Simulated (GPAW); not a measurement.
## A W chain with an N atom bridging one bond: relaxation, then transmission at several levels

How well does a W chain with an N atom bridging one bond conduct once its atoms have relaxed, and how much do cheaper levels lose?

Main program and level: GPAW 26.7.0; GPAW LCAO, PAW setups; relaxation of the junction within the symmetry of its start, lead ends held, in the first sound run; inputs show where later runs differ.

This is a report of a sequence of runs, with most program output left out.

### 1. Starting point

The cell holds 17 atoms: 16 W and 1 N. Its edges and angles: a = 9.000 Å, b = 9.000 Å, c = 36.200 Å, α = 90.0°, β = 90.0°, γ = 90.0°. Regions: left lead, 8 atoms (8 W); channel, 1 atom (1 N); right lead, 8 atoms (8 W). Vacuum lies along a and b. The structure is stacked along c, and the current runs across the ab planes.

### 2. Relaxation

Transmission follows bond lengths closely, so the atoms between the held lead ends are relaxed first, within whatever symmetry the start has.

Contents of run.py:

```python
import json
from ase import Atoms
from ase.constraints import FixAtoms
from ase.optimize import BFGS
from gpaw import GPAW, FermiDirac

device = Atoms(
    ['W', 'W', 'W', 'W', 'W', 'W', 'W', 'W', 'N', 'W', 'W', 'W', 'W', 'W', 'W', 'W', 'W'],
    positions=[
        [4.50000, 4.50000, 1.12500],
        [4.50000, 4.50000, 3.37500],
        [4.50000, 4.50000, 5.62500],
        [4.50000, 4.50000, 7.87500],
        [4.50000, 4.50000, 10.12500],
        [4.50000, 4.50000, 12.37500],
        [4.50000, 4.50000, 14.62500],
        [4.50000, 4.50000, 16.87500],
        [5.71279, 4.50000, 18.10000],
        [4.50000, 4.50000, 19.32500],
        [4.50000, 4.50000, 21.57500],
        [4.50000, 4.50000, 23.82500],
        [4.50000, 4.50000, 26.07500],
        [4.50000, 4.50000, 28.32500],
        [4.50000, 4.50000, 30.57500],
        [4.50000, 4.50000, 32.82500],
        [4.50000, 4.50000, 35.07500]],
    cell=[[9.0, 0.0, 0.0], [0.0, 9.0, 0.0], [0.0, 0.0, 36.2]],
    pbc=True)

device.set_constraint(FixAtoms([0, 1, 2, 3, 4, 5, 6, 10, 11, 12, 13, 14, 15, 16]))
device.calc = GPAW(mode='lcao', basis='dzp', xc='PBE', h=0.18,
                   kpts={'size': (1, 1, 2), 'gamma': True},
                   symmetry={'tolerance': 1e-3, 'extra_ids': [1, 1, 1, 1, 1, 1, 1, 0, 0, 0, 1, 1, 1, 1, 1, 1, 1]},
                   occupations=FermiDirac(0.1), maxiter=250,
                   mixer=dict(beta=0.1, nmaxold=8, weight=100.0),
                   convergence=dict(density=0.0001), txt='relax.txt')
path = []
opt = BFGS(device, maxstep=0.15)
opt.attach(lambda: path.append((device.get_potential_energy(), device.positions.tolist(), device.get_forces().tolist())))
relaxed = bool(opt.run(fmax=0.05, steps=50))
json.dump(dict(relaxed=relaxed, path=path, positions=device.positions.tolist(), moments=device.get_magnetic_moments().tolist(),
               forces=device.get_forces(apply_constraint=False).tolist()), open('result.json', 'w'))
```

Command:

```sh
$ OMP_NUM_THREADS=1 OPENBLAS_NUM_THREADS=1 python run.py
```

The job ended after 76 min (1 thread of Arm Neoverse V1, shared host; peak memory 1.9 GiB).

The steps of the relaxation (22 of 35):

```
step  energy less that of the first step (eV)  largest force (eV/Å)
   1                                   0.0000                9.4858
   3                                  -1.0262                1.4826
   4                                  -1.1333                0.6354
   6                                  -1.1666                0.2624
   7                                  -1.1705                0.4379
   9                                  -1.2034                1.2734
  11                                  -1.3244                3.3707
  12                                  -1.3522                3.5448
  14                                  -1.6011                3.8869
  16                                  -1.9469                2.3061
  17                                  -2.0589                0.7700
  19                                  -2.1006                0.4491
  20                                  -2.1164                0.2501
  22                                  -2.2038                0.8396
  24                                  -2.3240                0.9410
  25                                  -2.4109                1.0279
  27                                  -2.6120                1.3335
  29                                  -2.7520                1.4233
  30                                  -2.8244                1.1649
  32                                  -2.8961                0.6451
  33                                  -2.8981                0.3004
  35                                  -2.9099                0.0052
```

The atoms that moved most (Å):

```
atom      dx     dy      dz  length
  N9  -2.281  0.000   0.000   2.281
  W8  -1.634  0.000  -0.570   1.730
 W10  -1.634  0.000   0.570   1.730
```

The relaxation lowered the energy of the cell by 2.91 eV (energies extrapolated to zero smearing; the optimiser's log prints free energies). The largest force left on a free atom is 0.0052 eV/Å.

### 3. Double-zeta polarised basis

Localised orbitals split the wire into layers that couple to their neighbours alone, which is what the Green's function method needs; double zeta with polarisation is the usual level for numbers.

This step: GPAW LCAO, PAW setups; Landauer transmission from Green's functions with principal layers (ASE), zero bias (GPAW 26.7.0).

Contents of run.py:

```python
import json
import numpy as np
from ase import Atoms
from ase.transport.calculators import TransportCalculator
from gpaw import GPAW, FermiDirac
from gpaw.lcao.tools import get_lcao_hamiltonian
from scipy.linalg import eigh

# The junction with lead layers at both ends, along the third cell vector
device = Atoms(
    ['W', 'W', 'W', 'W', 'W', 'W', 'W', 'W', 'N', 'W', 'W', 'W', 'W', 'W', 'W', 'W', 'W'],
    positions=[
        [4.50000, 4.50000, 1.12500],
        [4.50000, 4.50000, 3.37500],
        [4.50000, 4.50000, 5.62500],
        [4.50000, 4.50000, 7.87500],
        [4.50000, 4.50000, 10.12500],
        [4.50000, 4.50000, 12.37500],
        [4.50000, 4.50000, 14.62500],
        [2.86643, 4.50000, 16.30473],
        [3.43221, 4.50000, 18.10000],
        [2.86643, 4.50000, 19.89527],
        [4.50000, 4.50000, 21.57500],
        [4.50000, 4.50000, 23.82500],
        [4.50000, 4.50000, 26.07500],
        [4.50000, 4.50000, 28.32500],
        [4.50000, 4.50000, 30.57500],
        [4.50000, 4.50000, 32.82500],
        [4.50000, 4.50000, 35.07500]],
    cell=[[9.0, 0.0, 0.0], [0.0, 9.0, 0.0], [0.0, 0.0, 36.2]],
    pbc=True)

# One principal layer of the lead: the first 5 atoms of the device
lead = Atoms(
    ['W', 'W', 'W', 'W', 'W'],
    positions=[
        [4.50000, 4.50000, 1.12500],
        [4.50000, 4.50000, 3.37500],
        [4.50000, 4.50000, 5.62500],
        [4.50000, 4.50000, 7.87500],
        [4.50000, 4.50000, 10.12500]],
    cell=[[9.0, 0.0, 0.0], [0.0, 9.0, 0.0], [0.0, 0.0, 11.25]],
    pbc=True)

settings = dict(mode='lcao', basis='dzp', xc='PBE', h=0.18,
                occupations=FermiDirac(0.1), maxiter=250,
                mixer=dict(beta=0.1, nmaxold=8, weight=100.0),
                convergence=dict(density=0.0001))
energies = np.arange(-2, 2 + 1e-9, 0.025)
eta = 0.0001
n1, n2 = 1, 1
# k and -k transmit alike, so half of the mesh across the current serves
mesh = [(i, j) for i in range(n1) for j in range(n2) if (i, j) <= (-i % n1, -j % n2)]
weights = np.array([1 if (i, j) == (-i % n1, -j % n2) else 2 for i, j in mesh]) / (n1 * n2)

# [... helper functions left out ...]
fermi_lead = ground_state(lead, (1, 1, 10), 'lead.txt')
fermi_device = ground_state(device, (1, 1, 2), 'device.txt')
# [... loop over the mesh left out, but for ...]
        # Shift the lead onto the potential of the device's first layer
        shift = ((H[:, 0, 0] - H0[:, 0, 0]) / S0[0, 0]).real.mean()
# [...]
kT = 8.617333e-5 * 300
bias = [0.1, 0.2, 0.5, 1.0, 1.5, 2.0]
# [... integrals and printing left out ...]
```

The job ended after 5.5 min (1 thread; peak memory 2.1 GiB).

Numbers from this step:

| Quantity | Value |
| --- | --- |
| conductance | 1.785 G₀ |
| largest coupling past the next principal layer | 7.88e-6 eV |
| largest misfit of the first principal layer | 0.07800 eV |
| shift that aligns the lead | -1.93e-4 eV |
| basis functions of the junction | 477 |
| basis functions of a principal layer | 145 |
| transmission at the Fermi level (one spin) | 1.801 |

One spin. Table of transmission, zone mean by energy, zero at the Fermi level:

```
energy (eV)  transmission, zone mean
     -2.000                    0.454
     -1.800                    0.510
     -1.600                    0.639
     -1.400                    0.872
     -1.200                     1.21
     -1.075                     1.31
     -1.000                     1.26
     -0.800                    0.988
     -0.600                    0.987
     -0.400                     1.03
     -0.200                     1.30
      0.000                     1.80
      0.100                     1.92
      0.200                     1.87
      0.400                     1.70
      0.600                     1.78
      0.800                     2.03
      0.975                     2.14
      1.000                     2.14
      1.200                     2.03
      1.400                     1.87
      1.600                     1.86
      1.800                     2.42
      1.825                     2.44
      2.000                    0.956
```

Not self-consistent under bias; the bias window is split evenly. Table of current through one cell, from the zero-bias transmission by bias:

```
bias (V)  current through one cell, from the zero-bias transmission (μA)
   0.100                                                            13.8
   0.200                                                            27.3
   0.500                                                            64.9
   1.000                                                             119
   1.500                                                             174
   2.000                                                             236
```

Table of transmission of the three most open eigenchannels by energy, zero at the Fermi level:

```
energy (eV)  channel 1  channel 2  channel 3
     -2.000      0.398     0.0345     0.0215
     -1.900      0.412     0.0362     0.0254
     -1.800      0.442     0.0378     0.0294
     -1.700      0.488     0.0405     0.0327
     -1.600      0.553     0.0455     0.0345
     -1.500      0.636     0.0527     0.0353
     -1.400      0.740     0.0617     0.0357
     -1.300      0.859     0.0728     0.0723
     -1.200      0.964      0.129     0.0846
     -1.100      0.995      0.180     0.0985
     -1.000      0.901      0.207      0.114
     -0.900      0.726      0.213      0.128
     -0.800      0.625      0.209      0.128
     -0.700      0.757      0.166      0.113
     -0.600      0.670      0.164      0.121
     -0.500      0.640      0.182      0.126
     -0.400      0.638      0.226      0.129
     -0.300      0.646      0.308      0.133
     -0.200      0.662      0.450      0.135
     -0.100      0.683      0.664      0.135
      0.000      0.898      0.703      0.130
      0.100      0.998      0.723      0.119
      0.200      0.916      0.747      0.104
      0.300      0.778      0.770      0.106
      0.400      0.791      0.686      0.133
      0.500      0.803      0.661      0.169
      0.600      0.798      0.699      0.216
      0.700      0.786      0.769      0.283
      0.800      0.891      0.708      0.375
      0.900      0.971      0.612      0.490
      1.000      0.998      0.609      0.494
      1.100      0.974      0.712      0.383
      1.200      0.910      0.793      0.300
      1.300      0.858      0.821      0.249
      1.400      0.911      0.724      0.226
      1.500      0.951      0.646      0.232
      1.600      0.977      0.604      0.269
      1.700      0.993      0.600      0.375
      1.800      0.993      0.884      0.543
      1.900      0.716     0.0206     8.1e-6
      2.000      0.830      0.126     6.8e-6
```

Couplings past the next layer reach 7.9e-6 eV, small enough to drop; the matrix elements of the cell's first layer differ from the bulk lead's by up to 0.078 eV. That layer keeps its own values in the calculation, and only beyond it is the lead taken as perfect. The Fermi levels of lead and junction count from different zeros of potential, one for each periodic cell; with both set to zero, the small remaining shift is what aligns them. Without spin-orbit coupling, which is large for these atoms, channel counts and T are those of the scalar-relativistic bands. By hand: G = 1.785 × 77.48 μS = 138 μS, a resistance of 7.23 kΩ; at 0.1 V a linear junction would pass 13.8 μA, and the integral over the bias window gives 13.8 μA.

### 4. GPAW, szp: basis = "szp(dzp)"

The second zeta is dropped, the polarisation orbitals stay.

run.py, as its differences from that of step 3:

```diff
@@ -44,3 +44,3 @@
 
-settings = dict(mode='lcao', basis='dzp', xc='PBE', h=0.18,
+settings = dict(mode='lcao', basis='szp(dzp)', xc='PBE', h=0.18,
                 occupations=FermiDirac(0.1), maxiter=250,
```

Wall time 3.1 min (1 thread); peak memory 2 GiB.

This step gave:

```yaml
conductance: 1.784 G₀
largest_misfit_of_the_first_principal_layer: 0.07909 eV
shift_that_aligns_the_lead: -0.003296 eV
basis_functions_of_the_junction: 265
basis_functions_of_a_principal_layer: 80
transmission_at_the_fermi_level_one_spin: 1.807
```

One spin. Table of transmission, zone mean by energy, zero at the Fermi level:

```
energy (eV)  transmission, zone mean
     -2.000                    0.500
     -1.800                    0.549
     -1.600                    0.674
     -1.400                    0.910
     -1.200                     1.24
     -1.100                     1.31
     -1.000                     1.22
     -0.800                    0.906
     -0.725                     1.20
     -0.600                     1.01
     -0.400                     1.02
     -0.200                     1.29
      0.000                     1.81
      0.075                     1.87
      0.200                     1.75
      0.400                     1.58
      0.600                     1.68
      0.800                     1.95
      1.000                     2.08
      1.200                     1.98
      1.400                     1.85
      1.600                     1.84
      1.800                     2.41
      2.000                     1.20
```

Not self-consistent under bias; the bias window is split evenly. Current through one cell, from the zero-bias transmission against bias:

```
bias (V)  current through one cell, from the zero-bias transmission (μA)
   0.100                                                            13.8
   0.200                                                            27.2
   0.500                                                            63.7
   1.000                                                             115
   1.500                                                             169
   2.000                                                             228
```

The transmission of the three most open eigenchannels by energy, zero at the Fermi level:

```
energy (eV)  channel 1  channel 2  channel 3
     -2.000      0.448     0.0341     0.0168
     -1.900      0.458     0.0366     0.0197
     -1.800      0.485     0.0387     0.0227
     -1.700      0.529     0.0412     0.0258
     -1.600      0.590     0.0445     0.0286
     -1.500      0.670     0.0494     0.0308
     -1.400      0.770     0.0560     0.0519
     -1.300      0.882      0.100     0.0644
     -1.200      0.976      0.158     0.0744
     -1.100      0.990      0.199     0.0863
     -1.000      0.878      0.214     0.0999
     -0.900      0.689      0.212      0.115
     -0.800      0.552      0.204      0.123
     -0.700      0.829      0.165      0.110
     -0.600      0.702      0.163      0.117
     -0.500      0.648      0.184      0.120
     -0.400      0.632      0.231      0.122
     -0.300      0.635      0.320      0.125
     -0.200      0.646      0.476      0.127
     -0.100      0.713      0.662      0.127
      0.000      0.945      0.679      0.122
      0.100      0.983      0.698      0.112
      0.200      0.842      0.720     0.0990
      0.300      0.746      0.692     0.0920
      0.400      0.770      0.606      0.116
      0.500      0.785      0.592      0.149
      0.600      0.781      0.641      0.195
      0.700      0.751      0.741      0.261
      0.800      0.862      0.684      0.355
      0.900      0.958      0.577      0.475
      1.000      0.997      0.600      0.450
      1.100      0.981      0.705      0.336
      1.200      0.925      0.786      0.253
      1.300      0.847      0.847      0.203
      1.400      0.896      0.765      0.180
      1.500      0.935      0.699      0.180
      1.600      0.967      0.670      0.203
      1.700      0.996      0.700      0.258
      1.800      0.995      0.988      0.420
      1.900      0.692     0.0266     3.5e-8
      2.000      0.815      0.386     1.7e-8
```

The conductance equals that of the dzp run to 0.2 %.

### 5. Minimal basis

The minimal basis is the cheapest rung: no second zeta and no polarisation.

run.py, as its differences from that of step 4:

```diff
@@ -44,3 +44,3 @@
 
-settings = dict(mode='lcao', basis='szp(dzp)', xc='PBE', h=0.18,
+settings = dict(mode='lcao', basis='sz(dzp)', xc='PBE', h=0.18,
                 occupations=FermiDirac(0.1), maxiter=250,
```

Run time: 2.6 min. Hardware: 1 thread; peak memory 1.9 GiB.

Numbers from this step:

```
conductance                                 : 1.755 G₀
thermopower                                 : -7.315 μV/K
largest misfit of the first principal layer : 0.07221 eV
shift that aligns the lead                  : -0.007919 eV
basis functions of the junction             : 212
basis functions of a principal layer        : 65
transmission at the Fermi level (one spin)  : 1.776
```

One spin. Table of transmission, zone mean by energy, zero at the Fermi level:

```
energy (eV)  transmission, zone mean
     -2.000                    0.491
     -1.900                    0.506
     -1.800                    0.541
     -1.700                    0.595
     -1.600                    0.672
     -1.500                    0.780
     -1.400                    0.927
     -1.300                     1.11
     -1.200                     1.27
     -1.100                     1.32
     -1.000                     1.23
     -0.900                     1.05
     -0.800                    0.915
     -0.725                     1.26
     -0.700                     1.10
     -0.600                    0.991
     -0.500                    0.965
     -0.400                    0.998
     -0.300                     1.10
     -0.200                     1.26
     -0.100                     1.52
      0.000                     1.78
      0.075                     1.86
      0.100                     1.86
      0.200                     1.75
      0.300                     1.62
      0.400                     1.57
      0.500                     1.58
      0.600                     1.66
      0.700                     1.78
      0.800                     1.92
      0.900                     2.01
      1.000                     2.04
      1.100                     2.01
      1.200                     1.94
      1.300                     1.87
      1.400                     1.82
      1.500                     1.78
      1.600                     1.79
      1.700                     1.89
      1.800                     2.24
      1.825                     2.28
      1.900                    0.734
      2.000                    0.959
```

The conductance, 1.75 G₀, lies 1.7 % below that of the dzp run.

### 6. LDA in the dzp basis: xc = "LDA"

Back in the dzp basis, the functional changes from PBE to LDA, to set the spread between functionals beside that between bases.

run.py, as its differences from that of step 5:

```diff
@@ -44,3 +44,3 @@
 
-settings = dict(mode='lcao', basis='sz(dzp)', xc='PBE', h=0.18,
+settings = dict(mode='lcao', basis='dzp', xc='LDA', h=0.18,
                 occupations=FermiDirac(0.1), maxiter=250,
```

Elapsed: 5.2 min, on 1 thread; peak memory 2.1 GiB.

Numbers from this step:

```
conductance                                    : 1.828 G₀
thermopower                                    : -7.034 μV/K
largest coupling past the next principal layer : 8.10e-6 eV
largest misfit of the first principal layer    : 0.07779 eV
shift that aligns the lead                     : -0.005148 eV
basis functions of the junction                : 477
basis functions of a principal layer           : 145
transmission at the Fermi level (one spin)     : 1.847
```

The conductance, 1.83 G₀, lies 2.4 % above that of the dzp run.

(Continued in part 2 of 2.)

[Logs are printed without paths, hosts, clocks, repeated set-up lines and the standing remarks that a program may print on its own settings, such as how far it seeks lower states.]

[Hosts, paths, dates, database ids (printed as entryN), source tags and the programs' standing remarks are cut or masked in the printed files.]
